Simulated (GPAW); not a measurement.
Computed results, one entry a study.

```json
{"subject": "1T-NiTe2 monolayer: work function by functional and basis", "lattice_ang": [[3.7636, -0.0, 0.0], [-1.8818, 3.2594, 0.0], [0.0, 0.0, 20.7515]], "atoms": [["Te", 0.6667, 0.3333, 0.4337], ["Ni", 0.0, 1.0, 0.5], ["Te", 0.3333, 0.6667, 0.5663]], "method": "GPAW, PAW setups; slab in vacuum (and 2 further levels or steps)", "program": "GPAW 26.7.0", "settings_of_one_run": "mode pw, cutoff 400 eV, PBE, k mesh (9, 9), fermi-dirac smearing, smearing width 0.05 eV, nbands 160, dipole on, probe 6.8 Å, vac 9 Å", "cost": "10 runs, 11 min in all on 1 thread of Intel Xeon Platinum 8559C (Emerald Rapids), shared host (the runs of this entry)", "notes": "This run has no spin polarisation, although Ni can carry a moment. The runs had no spin polarisation, so a magnetic state, which thin layers of d-metal atoms can have, wasn’t tested. The layer’s cell and atoms come from the relaxation; spin-orbit coupling and temperature are left out.", "results": {"work_function_both_faces": "4.46 eV", "dipole_along_the_normal": "-4.9e-4 e Å, near the numerical noise"}}
```

[Logs are printed without paths, hosts, clocks, repeated set-up lines and the standing remarks that a program may print on its own settings, such as how far it seeks lower states.]

[Hosts, paths, dates, database ids (printed as entryN), source tags and the programs' standing remarks are cut or masked in the printed files.]
